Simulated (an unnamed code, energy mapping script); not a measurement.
# MnH2O2 monolayer: energy mapping under PBE+U (4 eV), part 3 of 3

How strongly do the moments of MnH2O2 monolayer couple under PBE+U (4 eV)? The plan is to run several orders and fit a Heisenberg model.

PBE with U = 4 eV on Mn d, ortho-atomic projectors; plane waves, U on orthogonalised atomic orbitals unless named otherwise, collinear spin, no spin–orbit coupling.

So far. Step 9 (Parallel start in cell C (15 atoms)): The run ends ferromagnetic. For each magnetic atom its energy differs from the parallel run of the first cell by -0.03 meV, an error that one common reference would have brought in. Step 10 (Uncompensated ++− start in cell C (15 atoms)): The run ends ferrimagnetic, 10.39 meV a magnetic atom below the parallel order of its cell.

### Step 11. Parallel start in cell D (20 atoms)

A new cell needs its own zero of energy.

The input, input.yaml:

```yaml
crystal:
  lattice:
    - [3.250000253, 0.0, 0.0]
    - [-6.500000504, 11.258331124, 0.0]
    - [0.0, 0.0, 18.99616]
  atoms:
    - { symbol: Mn, position: [0.0, 0.0, 0.5], spin: 4.5 }
    - { symbol: Mn, position: [0.0, 0.25, 0.5], spin: 4.5 }
    - { symbol: Mn, position: [0.0, 0.5, 0.5], spin: 4.5 }
    - { symbol: Mn, position: [0.0, 0.75, 0.5], spin: 4.5 }
    - { symbol: O, position: [0.666666667, 0.083333333, 0.553299] }
    - { symbol: O, position: [0.666666667, 0.333333333, 0.553299] }
    - { symbol: O, position: [0.666666667, 0.583333333, 0.553299] }
    - { symbol: O, position: [0.666666667, 0.833333333, 0.553299] }
    - { symbol: O, position: [0.333333333, 0.166666667, 0.446701] }
    - { symbol: O, position: [0.333333333, 0.416666667, 0.446701] }
    - { symbol: O, position: [0.333333333, 0.666666667, 0.446701] }
    - { symbol: O, position: [0.333333333, 0.916666667, 0.446701] }
    - { symbol: H, position: [0.333333333, 0.166666667, 0.394817] }
    - { symbol: H, position: [0.333333333, 0.416666667, 0.394817] }
    - { symbol: H, position: [0.333333333, 0.666666667, 0.394817] }
    - { symbol: H, position: [0.333333333, 0.916666667, 0.394817] }
    - { symbol: H, position: [0.666666667, 0.083333333, 0.605183] }
    - { symbol: H, position: [0.666666667, 0.333333333, 0.605183] }
    - { symbol: H, position: [0.666666667, 0.583333333, 0.605183] }
    - { symbol: H, position: [0.666666667, 0.833333333, 0.605183] }
magnetization:
  spin_polarized: true
kpoints:
  mp_grid: { grid: [10, 5, 1] }
hamiltonian:
  xc: pbe
  hubbard:
    sites:
      - { species: Mn, l: d, u_eff: 4.0 }
      - { site: 0, l: d, u_eff: 4.0, starting_ns: [{ spin: up, occupation_matrix: mn1_major }, { spin: down, occupation_matrix: mn1_minor }] }
      - { site: 1, l: d, u_eff: 4.0, starting_ns: [{ spin: up, occupation_matrix: mn1_major }, { spin: down, occupation_matrix: mn1_minor }] }
      - { site: 2, l: d, u_eff: 4.0, starting_ns: [{ spin: up, occupation_matrix: mn1_major }, { spin: down, occupation_matrix: mn1_minor }] }
      - { site: 3, l: d, u_eff: 4.0, starting_ns: [{ spin: up, occupation_matrix: mn1_major }, { spin: down, occupation_matrix: mn1_minor }] }
    projectors: ortho-atomic
    occupation_matrices:
      mn1_major:
        matrix:
          - [0.996, 0.0, 0.0, 0.0, 0.0]
          - [0.0, 0.996, 0.0, 0.0, 0.004]
          - [0.0, 0.0, 0.996, 0.004, 0.0]
          - [0.0, 0.0, 0.004, 0.993, 0.0]
          - [0.0, 0.004, 0.0, 0.0, 0.993]
      mn1_minor:
        matrix:
          - [0.014, 0.0, 0.0, 0.0, 0.0]
          - [0.0, 0.074, 0.0, 0.0, -0.038]
          - [0.0, 0.0, 0.074, -0.038, 0.0]
          - [0.0, 0.0, -0.038, 0.058, 0.0]
          - [0.0, -0.038, 0.0, 0.0, 0.058]
scf:
  occupations: { method: fermi_dirac, width: 0.05 }
output:
  eigenvalues: true
```

Command:

```sh
$ dft run input.yaml --threads 4 --pin off --max-ram 8192MiB --backend cpu --events-out ev --progress --plain --runs-dir out
```

Numbers of over 12 decimals in the logs are rounded to 6 here.

The program printed:

```text
[...]
Crystal: 20 atoms, lattice volume = 695.061 Å³
Basis set: ecut = 420 eV, 13665 PW (Γ)
Bands: 87, of which v1, the nominal top of the filled ones, is band 58 counted from 1 (57 counted from 0)
Symmetry: 16 space group operations
[...]
k-points: 18 of 50
[...]
Starting moments: Σ|m| = 18 μB on 4 of 20 sites
[...]
k-point 1 ↑: bands = [... 54 lower, -2.6919, -2.6619, -2.6265, -2.6202, -2.5159, -2.4156, -1.4129, -1.2536, ... 25 higher]
  k-point 2 ↑: bands = [... 54 lower, -2.6623, -2.6612, -2.6605, -2.6371, -2.5616, -2.4666, -1.4074, -1.3654, ... 25 higher]
  k-point 17 ↓: bands = [... 54 lower, 4.5914, 4.5914, 4.6112, 4.6112, 4.6873, 4.6873, 5.0123, 5.0123, ... 25 higher]
Occupation matrices written to <dir>
[key lines of the parts left out:]
SCF converged after 12 iterations
Magnetization: 20.0000 μB (68.0000 up, 48.0000 down)
Free energy (F): -20260.425223 eV
Fermi energy:    0.484944 eV
```

The job ended after 67 s (4 threads of Arm Neoverse V1, shared host; peak memory 2.8 GiB).

The run ends ferromagnetic. For each magnetic atom its energy differs from the parallel run of the first cell by -0.03 meV, an error that one common reference would have brought in.

### Step 12. Order 8: compensated ++−−, cell D of 20 atoms

This order reverses 2 of the 6 neighbours at 3.25 Å, 4 of the 6 neighbours at 5.63 Å and 4 of the 6 neighbours at 6.50 Å, counted for an average magnetic atom.

Changes to input.yaml since step 11:

```diff
@@ -8,4 +8,4 @@
     - { symbol: Mn, position: [0.0, 0.25, 0.5], spin: 4.5 }
-    - { symbol: Mn, position: [0.0, 0.5, 0.5], spin: 4.5 }
-    - { symbol: Mn, position: [0.0, 0.75, 0.5], spin: 4.5 }
+    - { symbol: Mn, position: [0.0, 0.5, 0.5], spin: -4.5 }
+    - { symbol: Mn, position: [0.0, 0.75, 0.5], spin: -4.5 }
     - { symbol: O, position: [0.666666667, 0.083333333, 0.553299] }
@@ -37,4 +37,4 @@
       - { site: 1, l: d, u_eff: 4.0, starting_ns: [{ spin: up, occupation_matrix: mn1_major }, { spin: down, occupation_matrix: mn1_minor }] }
-      - { site: 2, l: d, u_eff: 4.0, starting_ns: [{ spin: up, occupation_matrix: mn1_major }, { spin: down, occupation_matrix: mn1_minor }] }
-      - { site: 3, l: d, u_eff: 4.0, starting_ns: [{ spin: up, occupation_matrix: mn1_major }, { spin: down, occupation_matrix: mn1_minor }] }
+      - { site: 2, l: d, u_eff: 4.0, starting_ns: [{ spin: up, occupation_matrix: mn1_minor }, { spin: down, occupation_matrix: mn1_major }] }
+      - { site: 3, l: d, u_eff: 4.0, starting_ns: [{ spin: up, occupation_matrix: mn1_minor }, { spin: down, occupation_matrix: mn1_major }] }
     projectors: ortho-atomic
```

The program printed:

```text
[...]
Crystal: 20 atoms, lattice volume = 695.061 Å³
Basis set: ecut = 420 eV, 13665 PW (Γ)
Bands: 87, of which v1, the nominal top of the filled ones, is band 58 counted from 1 (57 counted from 0)
Symmetry: 4 space group operations
[...]
k-points: 18 of 50
[...]
Starting moments: Σ|m| = 18 μB on 4 of 20 sites
[...]
k-point 1 ↑: bands = [... 54 lower, -1.2088, -0.4477, -0.1177, -0.0386, 0.9774, 1.4403, 1.8213, 2.0842, ... 25 higher]
  k-point 2 ↑: bands = [... 54 lower, -1.1988, -0.4540, -0.1192, -0.0375, 1.1643, 1.4632, 1.5628, 1.8037, ... 25 higher]
  k-point 17 ↓: bands = [... 54 lower, -1.1506, -1.1506, -0.4023, -0.4023, 4.1856, 4.1856, 4.4336, 4.4336, ... 25 higher]
Occupation matrices written to <dir>
[key lines of the parts left out:]
SCF converged after 12 iterations
Magnetization: 0.0000 μB (58.0000 up, 58.0000 down)
Free energy (F): -20260.450148 eV
Fermi energy:    0.470322 eV
```

Elapsed: 35 s, on 4 threads; peak memory 2.8 GiB; 2.3 min of CPU time.

The run ends antiferromagnetic, 6.24 meV a magnetic atom below the parallel order of its cell.

### Step 13. Run 9 (uncompensated +++−; cell D, 20 atoms)

This order reverses 2 of the 6 neighbours at 3.25 Å, 3 of the 6 neighbours at 5.63 Å and 2 of the 6 neighbours at 6.50 Å, counted for an average magnetic atom.

Changes to input.yaml since step 12:

```diff
@@ -8,3 +8,3 @@
     - { symbol: Mn, position: [0.0, 0.25, 0.5], spin: 4.5 }
-    - { symbol: Mn, position: [0.0, 0.5, 0.5], spin: -4.5 }
+    - { symbol: Mn, position: [0.0, 0.5, 0.5], spin: 4.5 }
     - { symbol: Mn, position: [0.0, 0.75, 0.5], spin: -4.5 }
@@ -37,3 +37,3 @@
       - { site: 1, l: d, u_eff: 4.0, starting_ns: [{ spin: up, occupation_matrix: mn1_major }, { spin: down, occupation_matrix: mn1_minor }] }
-      - { site: 2, l: d, u_eff: 4.0, starting_ns: [{ spin: up, occupation_matrix: mn1_minor }, { spin: down, occupation_matrix: mn1_major }] }
+      - { site: 2, l: d, u_eff: 4.0, starting_ns: [{ spin: up, occupation_matrix: mn1_major }, { spin: down, occupation_matrix: mn1_minor }] }
       - { site: 3, l: d, u_eff: 4.0, starting_ns: [{ spin: up, occupation_matrix: mn1_minor }, { spin: down, occupation_matrix: mn1_major }] }
```

The program printed:

```text
[...]
Crystal: 20 atoms, lattice volume = 695.061 Å³
Basis set: ecut = 420 eV, 13665 PW (Γ)
Bands: 87, of which v1, the nominal top of the filled ones, is band 58 counted from 1 (57 counted from 0)
Symmetry: 4 space group operations
[...]
k-points: 18 of 50
[...]
Starting moments: Σ|m| = 18 μB on 4 of 20 sites
[...]
k-point 1 ↑: bands = [... 54 lower, -2.5952, -2.5858, -2.3936, -1.3358, -0.9513, -0.2365, -0.1135, -0.0974, ... 25 higher]
  k-point 2 ↑: bands = [... 54 lower, -2.6054, -2.5052, -2.4308, -1.3785, -0.8302, -0.3182, -0.1164, -0.0992, ... 25 higher]
  k-point 17 ↓: bands = [... 54 lower, 4.1098, 4.3443, 4.3869, 4.4825, 4.4894, 4.5887, 4.6053, 4.6113, ... 25 higher]
Occupation matrices written to <dir>
[key lines of the parts left out:]
SCF converged after 12 iterations
Magnetization: 10.0000 μB (63.0000 up, 53.0000 down)
Free energy (F): -20260.446564 eV
Fermi energy:    0.467154 eV
```

Run time: 71 s. Hardware: 4 threads; peak memory 2.9 GiB; 4.4 min of CPU time.

The run ends ferrimagnetic, 5.34 meV a magnetic atom below the parallel order of its cell.

### Step 14. The fit

Each energy difference is a sum of couplings weighted by the pairs that the order reverses. A few near shells are fitted to the differences by least squares. Energies are those extrapolated to zero occupation width, not the free energies F.

The orders side by side; each is measured from the parallel order in the same cell and on the same mesh:

| order | atoms | energy (meV a magnetic atom) | moments (μB) | moments kept as typed | opposed neighbours at 3.25, 5.63, 6.50 Å |
| --- | --- | --- | --- | --- | --- |
| parallel in cell A | 10 | 0.00 | 4.20 | yes | 0, 0, 0 |
| compensated +− in cell A | 10 | -8.87 | 4.19 | yes | 4, 4, 0 |
| parallel in cell B | 15 | 0.00 | 4.20 | yes | 0, 0, 0 |
| uncompensated ++− in cell B | 15 | -7.10 | 4.19 | yes | 2.67, 4, 2.67 |
| parallel in cell C | 15 | 0.00 | 4.20 | yes | 0, 0, 0 |
| uncompensated ++− in cell C | 15 | -10.39 | 4.18 to 4.19 | yes | 4, 0, 4 |
| parallel in cell D | 20 | 0.00 | 4.20 | yes | 0, 0, 0 |
| compensated ++−− in cell D | 20 | -6.24 | 4.19 | yes | 2, 4, 4 |
| uncompensated +++− in cell D | 20 | -5.34 | 4.19 to 4.20 | yes | 2, 3, 2 |

The Heisenberg fit (each pair counts twice, positive J is ferromagnetic):

| pair | distance (Å) | neighbours | J (meV) |
| --- | --- | --- | --- |
| Mn–Mn | 3.25 | 6 | -1.09 |
| Mn–Mn | 5.63 | 6 | -0.0232 |
| Mn–Mn | 6.50 | 6 | -0.213 |

Adding the shell at 8.60 Å gives -1.1, -0.022, -0.21 and -0.0032 meV and a mean-field temperature of 29.1 K.

Limits of this fit: couplings between layers, chains or clusters are absent from the fit or under 2 % of the largest, so temperatures below mark short-range order.

In mean field these couplings order at 29.1 K, and give a Curie–Weiss temperature of -61.3 K.

### Step 15. Monte Carlo

Mean field ignores fluctuations and overstates the ordering temperature, so the model is also sampled. The heat capacity peaks where order sets in.

Classical unit spins with these couplings on 22×14×1 copies of a cell that holds the lowest order (924 spins), heat-bath sweeps, cooled from random directions, 978 sweeps to settle and 2935 measured at each temperature, averaged over 4 runs.

| T (K) | heat capacity (k_B a spin) |
| --- | --- |
| 3.49 | 1.08 |
| 5.96 | 1.10 |
| 9.68 | 1.38 |
| 12.2 | 2.21 |
| 14.6 | 1.36 |
| 18.3 | 0.87 |
| 20.8 | 0.64 |
| 23.3 | 0.52 |
| 25.8 | 0.45 |
| 29.5 | 0.36 |
| 32.0 | 0.31 |

The smoothed heat capacity has a broad peak at 12.2 K. An isotropic layer has no long-range order above 0 K, so no order parameter is shown.

### Step 16. What came out

| Quantity | Value |
| --- | --- |
| lowest order tried | uncompensated ++− in cell C |
| largest fitted value, Mn–Mn at 3.25 Å | -1.09 meV |
| ordering temperature, mean field | 29.1 K |
| heat-capacity peak, Monte Carlo | 12.2 K |

**Reading.** Of the orders tried, MnH2O2 monolayer prefers the order “uncompensated ++− in cell C” under PBE+U (4 eV), with 4 of 6 neighbours at 3.25 Å, 0 of 6 neighbours at 5.63 Å and 4 of 6 neighbours at 6.50 Å opposed. The model's best pattern is not among the orders that were run. The largest fitted coupling is the Mn–Mn pair at 3.25 Å, antiferromagnetic at -1.1 meV, across a ligand at about 99°. With 5 differences for 3 couplings the fit misses by 0.012 meV at most, a small part of the spread. In the fitted orders moments change by up to 0.31 % against the parallel run of the same cell, so their size stays put. The fitted couplings above 2 % of the largest link the moments within layers only, where isotropic couplings give no order above 0 K. The peak at 12.2 K marks where short-range order sets in on this finite lattice; real ordering needs anisotropy. The Curie–Weiss temperature is 5.0 times the peak temperature in size, a mark of frustration.

[Logs and program files are shortened in this print: banners, set-up blocks, solver, clock and traceback lines can be left out without a mark of their own.]

[Logs are printed without paths, hosts, clocks, repeated set-up lines and the standing remarks that a program may print on its own settings, such as how far it seeks lower states.]

[Hosts, paths, dates, database ids (printed as entryN), source tags and the programs' standing remarks are cut or masked in the printed files.]

[Where a cell is said to come from a database of computed structures, the database is the Materials Project.]
